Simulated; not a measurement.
# ZrC/YN/ZrC: conductance against the thickness of the layer, part 6 of 6

Wanted: T(E), the conductance and its decay constant for ZrC/YN/ZrC. Both electrodes are ZrC rock salt(111); the barrier is YN rock salt(111) (Y and Y faces). In the first transport cell, after relaxation, the nearest pair of electrode and barrier is C–Y at 2.27 Å, along the normal, at the lower face and C–Y at 2.27 Å, along the normal, at the upper one. All share a net of side 3.33 Å, which strains the lower electrode by +0.0 % and the barrier by -4.1 %, against typed lattice constants near PBE's. The first steps treat the bulk electrodes alone.

PBE DFT, plane waves, PAW files (the session's first sound run).

So far. Step 8 (Conductance, atomic planes in the barrier 11, gap …): G = 2.6e13 S/m² (1/G = 0.0385 Ω µm²), 1.4 times the step before of this kind, a change inside the error estimates. The largest error estimate is 308 %, from the leads' potential steps. In the worse lead the potential repeats within 56 meV, which the program flags as too much for a lead, so G carries that doubt. Step 10 (Decay with thickness): From the end points alone, β = ln(2.62e+13 / 2.6e+13) / 8.40 Å = 0.01 / 8.40 Å = 0.00 Å⁻¹.

### Step 11. A repeat with changed settings, 37 atoms

This step: PBE DFT, plane waves, PAW files; ballistic transmission by layer matching between semi-infinite leads; changed: scf.occupations.method = "fermi_dirac", scf.occupations.width = 0.01, hamiltonian.hubbard = {"sites": [{"species": "Y", "l": "d", "u_eff": 5.0}], "double_counting": "fll"}, basis.xc_grid = 2.

System of this step: ZrC/YN/ZrC. The cell holds 37 atoms: 16 C, 14 Zr, 4 Y and 3 N. Its edges and angles: a = 3.330 Å, b = 3.330 Å, c = 64.281 Å, α = 90.0°, β = 90.0°, γ = 120.0°. Regions: left electrode, 15 atoms (8 C and 7 Zr); barrier, 7 atoms (4 Y and 3 N); right electrode, 15 atoms (8 C and 7 Zr). Vacuum lies along c.

This run repeats an earlier one, its twin (the spectrum run, 7 atomic planes between the electrodes), with four settings changed (scf.occupations.width, hamiltonian.hubbard.sites, hamiltonian.hubbard.double_counting, basis.xc_grid; files written aside). It is meant to test how the run responds to these settings. Where the input is shown as a difference, that is against the step before, not the twin.

Input file input.yaml:

```yaml
crystal:
  lattice:
    - [3.33, 0.0, 0.0]
    - [-1.665, 2.8838645946, 0.0]
    - [0.0, 0.0, 64.2807775191]
  atoms:
    - { symbol: C, position: [0.66666667, 0.33333333, 0.1088972516] }
    - { symbol: Zr, position: [0.0, 0.0, 0.130043818] }
    - { symbol: C, position: [0.33333333, 0.66666667, 0.1511903845] }
    - { symbol: Zr, position: [0.66666667, 0.33333333, 0.172336951] }
    - { symbol: C, position: [0.0, 0.0, 0.1934835175] }
    - { symbol: Zr, position: [0.33333333, 0.66666667, 0.2146300839] }
    - { symbol: C, position: [0.66666667, 0.33333333, 0.2357766504] }
    - { symbol: Zr, position: [0.0, 0.0, 0.2569232169] }
    - { symbol: C, position: [0.33333333, 0.66666667, 0.2780697834] }
    - { symbol: Zr, position: [0.66666667, 0.33333333, 0.2992163498] }
    - { symbol: C, position: [0.0, 0.0, 0.3203629163] }
    - { symbol: Zr, position: [0.33333333, 0.66666667, 0.3415094828] }
    - { symbol: C, position: [0.66666667, 0.33333333, 0.3626560492] }
    - { symbol: Zr, position: [0.0, 0.0, 0.3838026157] }
    - { symbol: C, position: [0.33333333, 0.66666667, 0.3989904421] }
    - { symbol: "Y", position: [0.33333333, 0.66666667, 0.4343678522] }
    - { symbol: "N", position: [0.66666667, 0.33333333, 0.4538020689] }
    - { symbol: "Y", position: [0.0, 0.0, 0.4782139706] }
    - { symbol: "N", position: [0.33333333, 0.66666667, 0.4999999688] }
    - { symbol: "Y", position: [0.66666667, 0.33333333, 0.521785944] }
    - { symbol: "N", position: [0.0, 0.0, 0.5461978577] }
    - { symbol: "Y", position: [0.33333333, 0.66666667, 0.5656320385] }
    - { symbol: C, position: [0.33333333, 0.66666667, 0.601009408] }
    - { symbol: Zr, position: [0.66666667, 0.33333333, 0.6161973843] }
    - { symbol: C, position: [0.0, 0.0, 0.6373439508] }
    - { symbol: Zr, position: [0.33333333, 0.66666667, 0.6584905172] }
    - { symbol: C, position: [0.66666667, 0.33333333, 0.6796370837] }
    - { symbol: Zr, position: [0.0, 0.0, 0.7007836502] }
    - { symbol: C, position: [0.33333333, 0.66666667, 0.7219302166] }
    - { symbol: Zr, position: [0.66666667, 0.33333333, 0.7430767831] }
    - { symbol: C, position: [0.0, 0.0, 0.7642233496] }
    - { symbol: Zr, position: [0.33333333, 0.66666667, 0.7853699161] }
    - { symbol: C, position: [0.66666667, 0.33333333, 0.8065164825] }
    - { symbol: Zr, position: [0.0, 0.0, 0.827663049] }
    - { symbol: C, position: [0.33333333, 0.66666667, 0.8488096155] }
    - { symbol: Zr, position: [0.66666667, 0.33333333, 0.869956182] }
    - { symbol: C, position: [0.0, 0.0, 0.8911027484] }
kpoints:
  mp_grid: { grid: [12, 12, 1] }
scf:
  occupations: { method: fermi_dirac, width: 0.01 }
  max_iter: 150
hamiltonian:
  xc: pbe
  hubbard: { sites: [{ species: "Y", l: d, u_eff: 5.0 }], double_counting: fll }
output:
  transmission:
    kmesh: [12, 12]
    e_range: [-2, 3]
    de: 0.1
    leads: [[6, 8], [29, 31]]
  dos: { projected: true, e_range: [-6, 5], de: 0.05 }
  write_potential: true
  write_density: true
  volumetric_format: npy
basis:
  xc_grid: 2
```

Started as:

```
$ dft run input.yaml --threads 4 --pin off --max-ram 10240MiB --backend cpu --events-out ev --progress --plain --runs-dir out
```

Numbers of over 12 decimals in the logs are rounded to 6 here.

Log:

```text
Warning: the atoms were moved onto the symmetric positions of the space group found under crystal.symmetry.tolerance 1.0e-5 (fractional; no operation is sought that the atoms, as they stand in a round, miss by more than twice it, and no atom is moved by as much as it), and the run uses the moved positions. Before a round's move an operation carried an atom to 8.07e-6 Å from where it should land, the largest such dist [...]
C: projections on atomic orbitals take those of the free atom [He] 2s2 2p2, of charge +0.00 (hamiltonian.pseudopotentials.projection_atoms); the dataset's partial waves leave at most 3.7e-9 of an orbital's norm unspanned inside its sphere
Zr: projections on atomic orbitals take those of the free atom [Ar 3d10] 4s2 4p6 4d2 5s2, of charge +0.00 (hamiltonian.pseudopotentials.projection_atoms); the dataset's partial waves leave at most 4.4e-6 of an orbital's norm unspanned inside its sphere
Y: projections on atomic orbitals take those of the free atom [Ar 3d10] 4s2 4p6 4d1 5s2, of charge +0.00 (hamiltonian.pseudopotentials.projection_atoms); the dataset's partial waves leave at most 3.7e-6 of an orbital's norm unspanned inside its sphere
N: projections on atomic orbitals take those of the free atom [He] 2s2 2p3, of charge +0.00 (hamiltonian.pseudopotentials.projection_atoms); the dataset's partial waves leave at most 9.3e-9 of an orbital's norm unspanned inside its sphere
Engine: dft, aarch64-unknown-linux-gnu
Pseudopotentials: kind: paw
Pseudopotential: C, paw, valence charge 4, recommended cutoff 420 eV (normal), C.paw
Pseudopotential: Zr, paw, valence charge 12, recommended cutoff 420 eV (normal), Zr.paw
Pseudopotential: Y, paw, valence charge 11, recommended cutoff 420 eV (normal), Y.paw
Pseudopotential: N, paw, valence charge 5, recommended cutoff 420 eV (normal), N.paw
Functional definition: PBE
  parameter kappa = 0.804
  parameter beta = 0.066725
  exchange = pbe_x(kappa = kappa, mu = beta*pi^2/3)
  correlation = pbe_c(beta = beta)
Crystal: 37 atoms, lattice volume = 617.306 Å³
Basis set: ecut = 420 eV, 12239 PW (Γ), exchange–correlation on 48×48×864 points (8 copies of the dense FFT grid, shifted against one another)
Bands: 183, of which v1, the nominal top of the filled ones, is band 146 counted from 1 (145 counted from 0)
Symmetry: 12 space group operations
Space group: P-3m1 (ITA 164), of the structure as read, at distance tolerance 8.5e-5 Å
k-points: 19 of 144
Non-local potential: C, projectors of the file, l = 0: 2, l = 1: 2, l = 2: 1
Non-local potential: Zr, projectors of the file, l = 0: 3, l = 1: 2, l = 2: 2, l = 3: 2
Non-local potential: Y, projectors of the file, l = 0: 3, l = 1: 2, l = 2: 2, l = 3: 1
Non-local potential: N, projectors of the file, l = 0: 2, l = 1: 2, l = 2: 1
[...]
SCF iter  18: F=—  HF=-79140.901326 eV  |F-HF|=—  |Δ(HF+E_count)|=   1.45e-6  Δρ=5.28e-5  dr2=2.75e-5  ethr=9.20e-8  ⟨swp⟩=2.5  Hψ=4040  notcnv=0  defer=549
SCF iter  19: F=—  HF=-79140.901327 eV  |F-HF|=—  |Δ(HF+E_count)|=   8.27e-7  Δρ=2.44e-5  dr2=1.04e-5  ethr=9.44e-9  ⟨swp⟩=2.9  Hψ=5334  notcnv=0  defer=549
SCF iter  20: F=—  HF=-79140.901327 eV  |F-HF|=—  |Δ(HF+E_count)|=   5.06e-7  Δρ=1.27e-5  dr2=2.47e-6  ethr=3.57e-9  ⟨swp⟩=2.5  Hψ=4136  notcnv=0  defer=549
SCF iter  21: F=—  HF=-79140.901327 eV  |F-HF|=—  |Δ(HF+E_count)|=   7.98e-8  Δρ=8.15e-6  dr2=6.37e-7  ethr=8.50e-10  ⟨swp⟩=2.5  Hψ=4577  notcnv=0  defer=549
SCF iter  22: F=-79140.901327 eV  HF=-79140.901327 eV  |F-HF|=3.65e-8  |Δ(HF+E_count)|=   1.02e-8  Δρ=3.35e-6  dr2=7.57e-8  ethr=3.44e-11  ⟨swp⟩=23.6  Hψ=28584  notcnv=0
SCF 1 converged in 22 iterations: F = -79140.901327 eV  dr2 = 7.57e-8
[...]
WARN: The output density's exchange-correlation potential varies sharply where the density is thin. Do not read a vacuum level from v_tot or v_xc, or from such a field of the output density. On a cell that repeats whose density bears no net charge and no dipole along the vacuum's axis use v_es (v_loc + v_h of the components); under efield.dipole_correction with no amplitude use v_es + v_field, which holds any externa [...]
SCF converged after 22 iterations
Free energy (F): -79140.901327 eV
Harris-Foulkes:  -79140.901327 eV  (|F-HF|=3.65e-8)
Internal energy: -79140.895916 eV  (E = F + TS)
E sigma→0 (E₀):  -79140.898621 eV
Entropy (-TS):   -0.005411 eV (-0.146 meV/atom)
Fermi energy:    10.139491 eV
--- Per-component energies (eV) ---
  E_band       = -2147.797918
  E_kinetic    = 7711.809194
  E_local      = -342690.584534  (includes V_loc(G=0)·N_el)
  E_nonlocal   = 1858.182862
  E_hartree    = 168564.426401
  E_xc         = -3935.085959
  E_vxc        = -4690.074848  (∫ρ·V_xc dr)
  E_hubbard    = 14.578257  (on-site DFT+U / exact-exchange correction)
  E_vhub       = 11.108757  (the Hubbard potential's part of the band-sum identity)
  E_paw        = -54607.831248  (= ΣΔE_a)
  E_vpaw       = -1477.045236  (= ΣTr[D̂ρ^β])
  E_aug_tail   = 0.000782  (compensation charges beyond the density's cutoff)
  E_ewald      = 143943.608329
  E_smearing   = -0.005411  (= −TS)
  E_closure    = 0.000000  (closes the sum)
  Σ components = -79140.901327   (vs F -79140.901327, Δ=0.00e0)
--- Band table (eV; the first three rows and the last of 19) ---
  k-point 0: bands = [... 142 lower, 10.6463, 10.8529, 10.9849, 11.1984, 11.1984, 11.1986, 11.1986, 11.2024, ... 33 higher]
  k-point 1: bands = [... 142 lower, 10.5660, 10.5691, 10.6313, 10.6314, 10.7092, 10.9046, 10.9091, 10.9804, ... 33 higher]
  k-point 2: bands = [... 142 lower, 10.1356, 10.1383, 10.2908, 10.2908, 10.4184, 10.4259, 10.6869, 10.8316, ... 33 higher]
  k-point 18: bands = [... 142 lower, 9.4490, 9.4547, 9.6915, 9.6915, 9.8416, 9.8416, 11.8711, 11.8711, ... 33 higher]
Occupation matrices written to <dir>
Error: transmission: the Hubbard projectors reach 11.7 Å along the current, further than the layers of crystal 0 that repeat its middle period. If it is a lead, lay that much of it and a period more on either side. If it is a film or a barrier, name the leads in `output.transmission.leads`
```

It took 3.8 min on 4 threads of Arm Neoverse V2, shared host; peak memory 5.3 GiB.

The run ended with an error after its SCF cycle had converged; no result of it is taken.

The program's message: “Error: transmission: the Hubbard projectors reach 11.7 Å along the current, further than the layers of crystal 0 that repeat its middle period. If it is a lead, lay that much of it and a period more o …”

### Step 12. A repeat with changed settings, 35 atoms

This step: PBE DFT, plane waves, PAW files; ballistic transmission by layer matching between semi-infinite leads; changed: output.transmission.leads = null.

System of this step: ZrC/YN/ZrC. The cell holds 35 atoms: 16 C, 14 Zr, 3 Y and 2 N. Cell: a = 3.330 Å, b = 3.330 Å, c = 61.480 Å, α = 90.0°, β = 90.0°, γ = 120.0°. Regions: left electrode, 15 atoms (8 C and 7 Zr); barrier, 5 atoms (3 Y and 2 N); right electrode, 15 atoms (8 C and 7 Zr). Vacuum lies along c.

This run repeats an earlier one, its twin (the conductance run, 5 atomic planes between the electrodes), with one setting changed (output.transmission.leads; files written aside). It is meant to test whether the program finds a usable lead, or takes the one named. Where the input is shown as a difference, that is against the step before, not the twin.

Input file input.yaml:

```yaml
crystal:
  lattice:
    - [3.33, 0.0, 0.0]
    - [-1.665, 2.8838645946, 0.0]
    - [0.0, 0.0, 61.4799371893]
  atoms:
    - { symbol: C, position: [0.66666667, 0.33333333, 0.1138582816] }
    - { symbol: Zr, position: [0.0, 0.0, 0.1359682218] }
    - { symbol: C, position: [0.33333333, 0.66666667, 0.158078162] }
    - { symbol: Zr, position: [0.66666667, 0.33333333, 0.1801881022] }
    - { symbol: C, position: [0.0, 0.0, 0.2022980424] }
    - { symbol: Zr, position: [0.33333333, 0.66666667, 0.2244079826] }
    - { symbol: C, position: [0.66666667, 0.33333333, 0.2465179228] }
    - { symbol: Zr, position: [0.0, 0.0, 0.268627863] }
    - { symbol: C, position: [0.33333333, 0.66666667, 0.2907378032] }
    - { symbol: Zr, position: [0.66666667, 0.33333333, 0.3128477434] }
    - { symbol: C, position: [0.0, 0.0, 0.3349576836] }
    - { symbol: Zr, position: [0.33333333, 0.66666667, 0.3570676238] }
    - { symbol: C, position: [0.66666667, 0.33333333, 0.379177564] }
    - { symbol: Zr, position: [0.0, 0.0, 0.4012875042] }
    - { symbol: C, position: [0.33333333, 0.66666667, 0.417167242] }
    - { symbol: "Y", position: [0.33333333, 0.66666667, 0.4541563402] }
    - { symbol: "N", position: [0.66666667, 0.33333333, 0.4744759211] }
    - { symbol: "Y", position: [0.0, 0.0, 0.4999999554] }
    - { symbol: "N", position: [0.33333333, 0.66666667, 0.5255240022] }
    - { symbol: "Y", position: [0.66666667, 0.33333333, 0.5458435455] }
    - { symbol: C, position: [0.66666667, 0.33333333, 0.5828326011] }
    - { symbol: Zr, position: [0.0, 0.0, 0.5987124958] }
    - { symbol: C, position: [0.33333333, 0.66666667, 0.620822436] }
    - { symbol: Zr, position: [0.66666667, 0.33333333, 0.6429323762] }
    - { symbol: C, position: [0.0, 0.0, 0.6650423164] }
    - { symbol: Zr, position: [0.33333333, 0.66666667, 0.6871522566] }
    - { symbol: C, position: [0.66666667, 0.33333333, 0.7092621968] }
    - { symbol: Zr, position: [0.0, 0.0, 0.731372137] }
    - { symbol: C, position: [0.33333333, 0.66666667, 0.7534820772] }
    - { symbol: Zr, position: [0.66666667, 0.33333333, 0.7755920174] }
    - { symbol: C, position: [0.0, 0.0, 0.7977019576] }
    - { symbol: Zr, position: [0.33333333, 0.66666667, 0.8198118978] }
    - { symbol: C, position: [0.66666667, 0.33333333, 0.841921838] }
    - { symbol: Zr, position: [0.0, 0.0, 0.8640317782] }
    - { symbol: C, position: [0.33333333, 0.66666667, 0.8861417184] }
kpoints:
  mp_grid: { grid: [12, 12, 1] }
scf:
  occupations: { method: fermi_dirac, width: 0.1 }
  max_iter: 150
hamiltonian:
  xc: pbe
output:
  transmission: { kmesh: [30, 30], e_range: [-0.26, 0.27], de: 0.0375 }
```

Log:

```text
[...]
Crystal: 35 atoms, lattice volume = 590.408 Å³
Basis set: ecut = 420 eV, 11689 PW (Γ)
Bands: 173, of which v1, the nominal top of the filled ones, is band 138 counted from 1 (137 counted from 0)
Symmetry: 12 space group operations
[...]
k-points: 19 of 144
[...]
SCF iter   1: F=—  HF=-74920.534026 eV  |F-HF|=—  |Δ(HF+E_count)|=         —  Δρ=6.34e-3  dr2=1.20e1  ethr=1.77e-3  ⟨swp⟩=5.9  Hψ=13103  notcnv=0  defer=104
[...]
SCF iter   9: F=-74920.432008 eV  HF=-74920.432008 eV  |F-HF|=4.00e-8  |Δ(HF+E_count)|=   2.71e-8  Δρ=2.09e-6  dr2=5.67e-8  ethr=3.64e-11  ⟨swp⟩=14.7  Hψ=11657  notcnv=0
SCF 1 converged in 9 iterations: F = -74920.432008 eV  dr2 = 5.67e-8
[...]
transmission: 1249 of 12467 steps passed
transmission: 2498 of 12467 steps passed
[...]
transmission: 12467 of 12467 steps passed
SCF converged after 9 iterations
Free energy (F): -74920.432008 eV
[...]
Internal energy: -74920.000075 eV  (E = F + TS)
E sigma→0 (E₀):  -74920.216042 eV
Entropy (-TS):   -0.431933 eV (-12.341 meV/atom)
Fermi energy:    9.698096 eV
[...]
--- Band table (eV; the first three rows and the last of 19) ---
  k-point 0: bands = [... 134 lower, 10.2072, 10.4912, 10.5157, 10.7601, 10.7601, 10.7612, 10.7612, 11.0486, ... 31 higher]
  k-point 1: bands = [... 134 lower, 10.1241, 10.1337, 10.2162, 10.2164, 10.2248, 10.4790, 10.4831, 10.9020, ... 31 higher]
  k-point 2: bands = [... 134 lower, 9.6899, 9.6945, 9.9078, 9.9078, 9.9844, 9.9932, 10.2308, 10.4143, ... 31 higher]
  k-point 18: bands = [... 134 lower, 9.0886, 9.0886, 9.3169, 9.3169, 9.4548, 9.4548, 11.2364, 11.3389, ... 31 higher]
--- Transmission ---
  basis      : 85 plane waves across, 92 finite elements along
  points     : 91, standing for a mesh of 30 x 30
[...]
filled         : 6.7 meV over the level at which it is neutral
    channels       : 3.000000e-1 a spin
[...]
slowest decay  : 0.0217 /Å at (0.4333, 0.0333)
[...]
filled         : 4.0 meV over the level at which it is neutral
    channels       : 3.000000e-1 a spin
[...]
slowest decay  : 0.0214 /Å at (0.4667, 0.0333)
  junction   : crystal 0 to crystal 1, 16.37 to 44.82 Å
    transmission   : 3.486839e-2 a spin
[...]
resistance     : 3.4100e-2 Ω µm² beyond half of each lead's own
  junction   : crystal 0 to crystal 0, 16.37 to 75.13 Å
    transmission   : 6.292450e-15 a spin
[...]
resistance     : 1.7873e10 Ω µm² beyond half of each lead's own
  junction   : crystal 1 to crystal 0, 47.53 to 75.13 Å
    transmission   : 2.112123e-14 a spin
[...]
junction   : crystal 1 to crystal 1, 47.53 to 106.29 Å
    transmission   : 6.218078e-15 a spin
[...]
resistance     : 1.7943e10 Ω µm² beyond half of each lead's own
```

Elapsed: 5.4 min, on 4 threads; peak memory 3.3 GiB.

This number moved little. The conductance is 2.6e13 S/m² against 2.6e13 S/m² in the twin: no change within 1 %, at 2.1 times the CPU time.

Side by side:

| quantity | this run | sound run | difference |
| --- | --- | --- | --- |
| junction conductance (S/m²) | 2.623e13 | 2.620e13 | 3.0e10 |
| resistance-area product beyond the leads (Ω um²) | 0.0341 | 0.034139 | -3.9e-5 |

### Step 13. Summary of results

| Item | Value |
| --- | --- |
| 1/G at 10.2 Å gap | 0.0382 Ω um² |
| 1/G at 18.6 Å gap | 0.0385 Ω um² |
| decay constant β | -0.01 Å⁻¹ |

A fit of ln G against d gives β = -0.01 Å⁻¹, and step by step the slopes are 0.18, -0.06 and -0.11 Å⁻¹. G changes little with thickness, so the layer is hardly a tunnel barrier here. A transmission of 0.040 across 13 Å is too high for tunnelling deep in a gap, so the spacer works as a low barrier at best. The program's largest error estimate on these conductances is 308 %, from the leads' potential steps, in the run that gave 2.6e13 S/m², so that value may be off by a large factor, and what is derived from it shares the doubt. In 4 of these 4 runs a lead's potential steps by more than 25 meV, which the program flags as too much. No spin-orbit coupling, phonons, disorder or image charges enter; the interfaces are ordered, one cell wide and lattice-matched by strain. Semilocal gaps are too small, which can bring a band edge of the barrier nearer to the Fermi level than it is.

[Logs are printed without paths, hosts, clocks, repeated set-up lines and the standing remarks that a program may print on its own settings, such as how far it seeks lower states.]

[Hosts, paths, dates, database ids (printed as entryN), source tags and the programs' standing remarks are cut or masked in the printed files.]
